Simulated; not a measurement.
# H on Al(111): change of the work function, part 3 of 4

Wanted: Δφ(θ) for H/Al(111), starting from the fcc site.

Plane-wave DFT, PBE, built-in PAW (set soft_1); PAW set soft_1.

So far, work function, upper face (eV): step 2 (the clean slab) 4.02; step 3 (37 atoms, coverage 0.111 ML, cell 3x3) 4.00.

## Step 4: Adsorbate added, k-mesh 6×6×1, coverage 0.25 ML

System of this step: Al16H (H/Al(111)). The cell holds 17 atoms: 16 Al and 1 H. Its edges and angles: a = 5.728 Å, b = 5.728 Å, c = 25.557 Å, α = 90.0°, β = 90.0°, γ = 60.0°. Vacuum lies along c.

Another coverage, to see how the dipoles act on each other as their distance changes.

The input, input.yaml:

```yaml
crystal:
  lattice:
    - [5.7275649276, 0.0, 0.0]
    - [2.8637824638, 4.9602167292, 0.0]
    - [0.0, 0.0, 25.5565748902]
  atoms:
    - { symbol: Al, position: [0.0, 0.0, 0.3521598664] }
    - { symbol: Al, position: [0.1666666667, 0.1666666667, 0.4436536836] }
    - { symbol: Al, position: [0.3333333333, 0.3333333333, 0.5330712161] }
    - { symbol: Al, position: [0.0, 0.0, 0.6243628091] }
    - { symbol: Al, position: [0.0, 0.5, 0.3521598664] }
    - { symbol: Al, position: [0.1666666667, 0.6666666667, 0.4436536836] }
    - { symbol: Al, position: [0.3333333333, 0.8333333333, 0.5330712161] }
    - { symbol: Al, position: [0.0, 0.5, 0.6243628091] }
    - { symbol: Al, position: [0.5, 0.0, 0.3521598664] }
    - { symbol: Al, position: [0.6666666667, 0.1666666667, 0.4436536836] }
    - { symbol: Al, position: [0.8333333333, 0.3333333333, 0.5330712161] }
    - { symbol: Al, position: [0.5, 0.0, 0.6243628091] }
    - { symbol: Al, position: [0.5, 0.5, 0.3521598664] }
    - { symbol: Al, position: [0.6666666667, 0.6666666667, 0.4436536836] }
    - { symbol: Al, position: [0.8333333333, 0.8333333333, 0.5330712161] }
    - { symbol: Al, position: [0.5, 0.5, 0.6243628091] }
    - { symbol: H, position: [0.1666666667, 0.1666666667, 0.6478401336] }
kpoints:
  mp_grid: { grid: [6, 6, 1] }
hamiltonian:
  xc: pbe
  pseudopotentials: { kind: paw, paw: { folder: soft_1 } }
scf:
  occupations: { method: fermi_dirac, width: 0.1 }
  convergence: { dr2_threshold: 1.0e-08 }
efield:
  axis: 3
  dipole_correction: true
  ramp_position: 0.97
  ramp_width: 0.06
relax:
  f_tol: 0.02
  max_steps: 60
  constraints: [{ sites: [0, 1, 4, 5, 8, 9, 12, 13] }]
output:
  dos: { projected: true, e_range: [-8, 4] }
  write_potential: true
  write_density: true
  volumetric_format: npy
  elf: true
```

The run is started by

```console
dft run input.yaml --threads 2 --pin off --max-ram 4096MiB --backend cpu --events-out ev --progress --plain --runs-dir out
```

Numbers of over 12 decimals in the logs are rounded to 6 here.

What it wrote:

```text
[...]
Crystal: 17 atoms, lattice volume = 726.061 Å³
Basis set: ecut = 420 eV, 14305 PW (Γ), exchange–correlation on 80×80×360 points (8 copies of the dense FFT grid, shifted against one another)
Bands: 42, of which v1, the nominal top of the filled ones, is band 25 counted from 1 (24 counted from 0)
Symmetry: 6 space group operations
[...]
k-points: 7 of 36 (time reversal used)
[...]
SCF iter   1: F=—  HF=-8615.371687 eV  |F-HF|=—  |Δ(HF+E_count)|=         —  Δρ=2.05e-2  dr2=1.84e1  ethr=3.10e-3  p=0.000 e·Å  D=4.50e-8 V/Å  ΔV_dip=-0.00 eV  dr2_dipole=3.04e-2  V_vac-E_F(+/−)=6.52/6.52 eV  ⟨swp⟩=11.0  Hψ=1838  notcnv=0  defer=1
[...]
SCF iter   9: F=-8612.566876 eV  HF=-8612.566876 eV  |F-HF|=5.84e-9  |Δ(HF+E_count)|=   1.05e-7  Δρ=3.37e-7  dr2=1.30e-9  ethr=2.04e-11  p=0.030 e·Å  D=7.41e-3 V/Å  ΔV_dip=-0.19 eV  dr2_dipole=2.93e-11  V_vac-E_F(+/−)=3.87/4.06 eV  ⟨swp⟩=34.1  Hψ=2622  notcnv=0
SCF 1 converged in 9 iterations: F = -8612.566876 eV  dr2 = 1.30e-9
[...]
relax step   1: F+E_penalty+E_count = -8612.56687641 eV  Δ(F+E_penalty+E_count) = +0.000e0 eV  max|allowed force component| = 8.760e-1 eV/Å  Δτ_max = 0.0000 Å  (9 SCF iters, accepted)
[...]
SCF iter   7: F=-8612.730097 eV  HF=-8612.730097 eV  |F-HF|=2.58e-8  |Δ(HF+E_count)|=   1.38e-7  Δρ=8.27e-7  dr2=8.67e-9  ethr=2.04e-11  p=0.026 e·Å  D=6.40e-3 V/Å  ΔV_dip=-0.16 eV  dr2_dipole=1.05e-9  V_vac-E_F(+/−)=3.90/4.06 eV  ⟨swp⟩=15.3  Hψ=2296  notcnv=0
SCF 2 converged in 7 iterations: F = -8612.730097 eV  dr2 = 8.67e-9
relax step   2: F+E_penalty+E_count = -8612.73009664 eV  Δ(F+E_penalty+E_count) = -1.632e-1 eV  max|allowed force component| = 3.916e-1 eV/Å  Δτ_max = 0.1160 Å  (7 SCF iters, accepted)
SCF iter   1: F=—  HF=-8612.776046 eV  |F-HF|=—  |Δ(HF+E_count)|=         —  Δρ=2.91e-3  dr2=4.89e-2  ethr=1.89e-3  p=0.026 e·Å  D=6.40e-3 V/Å  ΔV_dip=-0.16 eV  dr2_dipole=1.10e-4  V_vac-E_F(+/−)=3.90/4.06 eV  ⟨swp⟩=3.4  Hψ=697  notcnv=0  defer=8
[...]
SCF iter   7: F=-8612.765527 eV  HF=-8612.765527 eV  |F-HF|=1.16e-8  |Δ(HF+E_count)|=   2.09e-7  Δρ=5.70e-7  dr2=4.83e-9  ethr=2.04e-11  p=0.017 e·Å  D=4.28e-3 V/Å  ΔV_dip=-0.11 eV  dr2_dipole=4.00e-11  V_vac-E_F(+/−)=3.95/4.06 eV  ⟨swp⟩=18.1  Hψ=2417  notcnv=0
SCF 3 converged in 7 iterations: F = -8612.765527 eV  dr2 = 4.83e-9
[...]
relax step   3: F+E_penalty+E_count = -8612.76552722 eV  Δ(F+E_penalty+E_count) = -3.543e-2 eV  max|allowed force component| = 7.105e-2 eV/Å  Δτ_max = 0.1945 Å  (7 SCF iters, accepted)
SCF iter   1: F=—  HF=-8612.766636 eV  |F-HF|=—  |Δ(HF+E_count)|=         —  Δρ=1.94e-4  dr2=7.68e-4  ethr=6.75e-6  p=0.017 e·Å  D=4.28e-3 V/Å  ΔV_dip=-0.11 eV  dr2_dipole=1.73e-6  V_vac-E_F(+/−)=3.95/4.06 eV  ⟨swp⟩=2.0  Hψ=689  notcnv=0  defer=7
[...]
SCF iter   6: F=-8612.766534 eV  HF=-8612.766534 eV  |F-HF|=3.86e-9  |Δ(HF+E_count)|=   2.92e-8  Δρ=2.43e-7  dr2=8.14e-10  ethr=2.04e-11  p=0.018 e·Å  D=4.55e-3 V/Å  ΔV_dip=-0.12 eV  dr2_dipole=5.67e-14  V_vac-E_F(+/−)=3.94/4.06 eV  ⟨swp⟩=12.0  Hψ=1897  notcnv=0
SCF 4 converged in 6 iterations: F = -8612.766534 eV  dr2 = 8.14e-10
[...]
relax step   4: F+E_penalty+E_count = -8612.76653377 eV  Δ(F+E_penalty+E_count) = -1.007e-3 eV  max|allowed force component| = 8.777e-3 eV/Å  Δτ_max = 0.0075 Å  (6 SCF iters, accepted)
[...]
SCF converged after 6 iterations
Free energy (F): -8612.766534 eV
[...]
Internal energy: -8612.522628 eV  (E = F + TS)
E sigma→0 (E₀):  -8612.644581 eV
Entropy (-TS):   -0.243906 eV (-14.347 meV/atom)
Fermi energy:    0.425716 eV
Dipole field:    D = 0.004551 V/Å  (p = 0.018261 e·Å, saw-weighted, corrected)
Work function:   Φ+ = 3.9428 eV   Φ− = 4.0592 eV
[...]
--- Forces (eV/Å), atoms counted from 1 ---
  atom   1  Al    -0.06133115    -0.03540955     0.01184745
  atom   2  Al     0.00000000    -0.00000000     0.07354725
  atom   3  Al    -0.00131213    -0.00075756     0.00087377
  atom   4  Al     0.00760132     0.00438862     0.00091807
  atom   5  Al    -0.00000000     0.07081911     0.01184745
  atom   6  Al     0.08313887    -0.04800025    -0.02497994
  atom   7  Al     0.00000000     0.00151512     0.00087377
  atom   8  Al     0.00000000    -0.00877724     0.00091807
  atom   9  Al     0.06133115    -0.03540955     0.01184745
  atom  10  Al    -0.00000000     0.09600050    -0.02497994
  atom  11  Al     0.00131213    -0.00075756     0.00087377
  atom  12  Al    -0.00760132     0.00438862     0.00091807
  atom  13  Al     0.00000000    -0.00000000    -0.04203038
  atom  14  Al    -0.08313887    -0.04800025    -0.02497994
  atom  15  Al     0.00000000    -0.00000000    -0.00061694
  atom  16  Al     0.00000000     0.00000000    -0.00042068
  atom  17  H     -0.00000000     0.00000000     0.00353680
  max |Σ_I F_I| component: 5.91e-6 eV/Å
--- Band table (eV; the first three rows and the last of 7) ---
  k-point 0: bands = [... 21 lower, -1.6223, -1.6223, -0.5116, 0.0462, 0.2449, 0.2449, 0.3657, 0.5253, ... 13 higher]
  k-point 1: bands = [... 21 lower, -1.0015, -0.8125, -0.4047, -0.3296, -0.0355, 0.1717, 0.7293, 1.2183, ... 13 higher]
  k-point 2: bands = [... 21 lower, -0.6081, -0.0513, 0.3314, 0.5889, 0.6161, 0.9281, 1.1128, 1.3135, ... 13 higher]
  k-point 6: bands = [... 21 lower, -0.5524, -0.2273, 0.7049, 1.1718, 1.6130, 1.6774, 2.1906, 2.2936, ... 13 higher]
--- Relaxed structure (4 steps of the walk, 4 accepted, 0 SCFs on fresh bases) ---
  F+E_penalty+E_count = -8612.76653377 eV   max|allowed force component| = 8.777e-3 eV/Å
  atoms:
[...]
- { symbol: Al, position: [0.166667, 0.166667, 0.443654] }
    - { symbol: Al, position: [0.332557, 0.332557, 0.534134] }
    - { symbol: Al, position: [-0.00463748, -0.00463748, 0.624139] }
    - { symbol: Al, position: [0.0, 0.500000, 0.352160] }
    - { symbol: Al, position: [0.166667, 0.666667, 0.443654] }
    - { symbol: Al, position: [0.332557, 0.834886, 0.534134] }
    - { symbol: Al, position: [-0.00463748, 0.509275, 0.624139] }
    - { symbol: Al, position: [0.500000, -1.7959490104491818e-17, 0.352160] }
    - { symbol: Al, position: [0.666667, 0.166667, 0.443654] }
    - { symbol: Al, position: [0.834886, 0.332557, 0.534134] }
    - { symbol: Al, position: [0.509275, -0.00463748, 0.624139] }
    - { symbol: Al, position: [0.500000, 0.500000, 0.352160] }
    - { symbol: Al, position: [0.666667, 0.666667, 0.443654] }
    - { symbol: Al, position: [0.833333, 0.833333, 0.531557] }
    - { symbol: Al, position: [0.500000, 0.500000, 0.624137] }
    - { symbol: H, position: [0.166667, 0.166667, 0.659697] }
```

Elapsed: 46 s, on 2 threads of Arm Neoverse V1, shared host; peak memory 0.81 GiB.

Relaxation path:

```
step  energy less that of the first step (eV)  largest force component (eV/Å)
   1                                   0.0000                          0.8760
   2                                  -0.1632                          0.3916
   3                                  -0.1987                          0.0711
   4                                  -0.1997                          0.0088
```

Forces are held to the 6 operations that the run works with; a distortion that breaks them can't arise in this run.

The atoms that moved most (Å):

| atom | dx | dy | dz | length |
| --- | --- | --- | --- | --- |
| H17 | 0.000 | 0.000 | 0.303 | 0.303 |
| Al4 | -0.040 | -0.023 | -0.006 | 0.046 |
| Al12 | 0.040 | -0.023 | -0.006 | 0.046 |
| Al8 | 0.000 | 0.046 | -0.006 | 0.046 |
| Al15 | 0.000 | 0.000 | -0.039 | 0.039 |
| Al7 | 0.000 | 0.008 | 0.027 | 0.028 |
| Al3 | -0.007 | -0.004 | 0.027 | 0.028 |
| Al11 | 0.007 | -0.004 | 0.027 | 0.028 |

The relaxed structure:

```cif
data_structure
_symmetry_space_group_name_H-M 'P 1'
_symmetry_Int_Tables_number 1
_cell_length_a 5.7276
_cell_length_b 5.7276
_cell_length_c 25.5566
_cell_angle_alpha 90.000
_cell_angle_beta 90.000
_cell_angle_gamma 60.000
_cell_volume 726.06
loop_
_atom_site_label
_atom_site_type_symbol
_atom_site_fract_x
_atom_site_fract_y
_atom_site_fract_z
_atom_site_occupancy
Al1 Al 0.00000 0.00000 0.35216 1
Al2 Al 0.16667 0.16667 0.44365 1
Al3 Al 0.33256 0.33256 0.53413 1
Al4 Al 0.99536 0.99536 0.62414 1
Al5 Al 0.00000 0.50000 0.35216 1
Al6 Al 0.16667 0.66667 0.44365 1
Al7 Al 0.33256 0.83489 0.53413 1
Al8 Al 0.99536 0.50927 0.62414 1
Al9 Al 0.50000 0.00000 0.35216 1
Al10 Al 0.66667 0.16667 0.44365 1
Al11 Al 0.83489 0.33256 0.53413 1
Al12 Al 0.50927 0.99536 0.62414 1
Al13 Al 0.50000 0.50000 0.35216 1
Al14 Al 0.66667 0.66667 0.44365 1
Al15 Al 0.83333 0.83333 0.53156 1
Al16 Al 0.50000 0.50000 0.62414 1
H17 H 0.16667 0.16667 0.65970 1
```

This step gave:

- energy at zero smearing: -8612.6446 eV
- work function, upper face: 3.943 eV
- work function, lower face: 4.059 eV
- dipole along the normal: 0.01826 e·Å
- step between the vacuum levels: -0.1163 eV

The density of states has structure finer than the step of the table below, so its rows give means over 0.25 eV, whole bins alone (the curve runs from -8 to 1.98 eV). Peaks (eV: height): -5.020: 15.7, -4.900: 12.2, -3.790: 14.5, -1.950: 12.9, 0.300: 14.5, 0.420: 12.2, 1.230: 14.2.

Table of density of states by energy, zero at the Fermi level; means over each step:

energy (eV), density of states (states/eV a cell) and a bar from the least value:
```
    -7.75        3.5 #####
    -7.50        4.1 #######
    -7.25        3.6 #####
    -7.00        2.6 
    -6.75        4.8 ###########
    -6.50        3.8 ######
    -6.25        5.1 ############
    -6.00        3.9 ######
    -5.75        3.4 ####
    -5.50        4.0 #######
    -5.25        3.8 ######
    -5.00        8.1 ##########################
    -4.75        5.8 ###############
    -4.50        3.0 ##
    -4.25        5.3 #############
    -4.00        3.3 ###
    -3.75        7.6 ########################
    -3.50        4.6 ##########
    -3.25        6.2 #################
    -3.00        6.1 #################
    -2.75        5.4 #############
    -2.50        7.1 #####################
    -2.25        6.1 #################
    -2.00        6.6 ###################
    -1.75        5.7 ###############
    -1.50        5.1 ############
    -1.25        6.4 ##################
    -1.00        6.9 ####################
    -0.75        6.3 ##################
    -0.50        7.5 #######################
    -0.25        7.4 ######################
     0.00        6.6 ###################
     0.25        7.7 ########################
     0.50        9.0 ##############################
     0.75        7.6 #######################
     1.00        6.5 ##################
     1.25        7.8 #########################
     1.50        6.8 ####################
     1.75        5.4 #############
```

Projected DOS per atom over height of the atomic layer and energy from the Fermi level. Layers: Al4 Al4 Al4 Al4 H from below.

Ten even steps from '0' (0.045 states/eV) to '9' (0.546 states/eV), each cell a mean:
```
75570
77770
87680
98790
86670
96670
77771
65550
75560
76670
67760
65551
76670
44441
34530
76671
33331
34421
45542
33332
34431
23332
```
Columns: height of the atomic layer (Å) from 9 to 16.9 (not evenly spaced); rows upwards: energy from the Fermi level (eV) from -7.96 to 1.95.

Electrostatic potential energy in the ca plane at fractional y = 0.167, with atoms of Al and H within 0.2 Å of it. With pseudopotentials it is smooth inside the atoms' cores, unlike the true potential.

Ten even steps from '0' (-15 eV) to '9' (4 eV), each cell a mean:
```
31146877677762014764113689999999999999999999
30147876677762014664103689999999999999999999
64467752125775346776445789999999999999999999
77777511411677677887777899999999999999999999
88887406950588888988888999999999999999999999
87787504730688778888778899999999999999999999
65567620003776567887556899999999999999999999
42247765457764125775224789999999999999999999
30036887778862004664103689999999999999999999
42257765457764125775325789999999999999999999
75677620003776557887666679999999999999999999
87787504730688778888774138999999999999999999
88887407950588888998872018999999999999999999
77777511311677677887765368999999999999999999
54457752125775346776445789999999999999999999
```
Columns run along c (16.0 Å, from fractional 0.33 to 0.95 of the cell; values clipped at the 3rd and 97th percentile), rows up along a (5.7 Å). Atoms in or near the plane, at fractional coordinates: Al at (0.44, 0.17), Al at (0.44, 0.67), H at (0.66, 0.17).

ELF in the ca plane at fractional y = 0.167, with atoms of Al and H within 0.2 Å of it. It is the smooth field of the valence electrons, not physical close to the nuclei.

Ten even steps from '0' (0.00) to '9' (1.00), each cell a mean:
```
76554455654455456666545432000000000000000000
76554455654455456666556532100000000000000000
77655555455555555445677642100000000000000000
66655641125655554334677653100000000000000000
55555631304655543223567653100000000000000000
66555631114655543223567653100000000000000000
66655553235556654344677643100000000000000000
76554555555555555556666542100000000000000000
76554455554455456666555431000000000000000000
76654555555555556655445542100000000000000000
67655553235556555443357886310000000000000000
56555631114665543322269999620000000000000000
56555631304665543222269999720000000000000000
66655541125655554332358998510000000000000000
77655555455555555554446664200000000000000000
```
Columns run along c (16.0 Å, from fractional 0.33 to 0.95 of the cell), rows up along a (5.7 Å). Atoms in or near the plane, at fractional coordinates: Al at (0.44, 0.17), Al at (0.44, 0.67), H at (0.66, 0.17).

Valence density in the ca plane at fractional y = 0.167, with atoms of Al and H within 0.2 Å of it. It is the smooth field of the valence electrons, not physical close to the nuclei.

Ten steps, logarithmic in the rise over the least value, from '0' (0.0 e/Å³) to '9' (1.4 e/Å³), each cell a mean:
```
56555555555555566656555543100000000000000000
56555555555555556566655532100000000000000000
56655555555556655555665432100000000000000000
55555555455655555555565432100000000000000000
55555654345655555445555432100000000000000000
55555654445655555555555432100000000000000000
56655555555555655555665432100000000000000000
56655555655555665556665532100000000000000000
55555555555555556666555542100000000000000000
56655555655555566555556543100000000000000000
56655555556555655555566764210000000000000000
55555654445655555545568975310000000000000000
55555654345655555444568985310000000000000000
55555555455655555555567775210000000000000000
56655555555556665555566653210000000000000000
```
Columns run along c (16.0 Å, from fractional 0.33 to 0.95 of the cell), rows up along a (5.7 Å). Atoms in or near the plane, at fractional coordinates: Al at (0.44, 0.17), Al at (0.44, 0.67), H at (0.66, 0.17).

The relaxation took 4 steps and lowered the energy by 0.20 eV; the largest force on the free atoms ends at 0.0088 eV/Å.

By hand: a sheet of dipoles makes a step −p/(ε₀A) in the electron's potential. With e/ε₀ = 180.95 V·Å, p = 0.01826 e·Å and A = 28.41 Å², that is −180.95 × (0.01826) / 28.41 = -0.116 eV, and the two vacuum levels of the run differ by -0.116 eV.

The covered face has 3.94 eV, -0.08 eV against the clean one; the bare back face has moved by +0.04 eV, a measure of how thin the slab is.

(Continued in part 4 of 4.)

[Logs are printed without paths, hosts, clocks, repeated set-up lines and the standing remarks that a program may print on its own settings, such as how far it seeks lower states.]

[Hosts, paths, dates, database ids (printed as entryN), source tags and the programs' standing remarks are cut or masked in the printed files.]

[Maps of the electrostatic potential energy from the program leave out the sawtooth potential of an applied field or a dipole correction, so their vacuum need not be flat; planar profiles and work functions include it.]
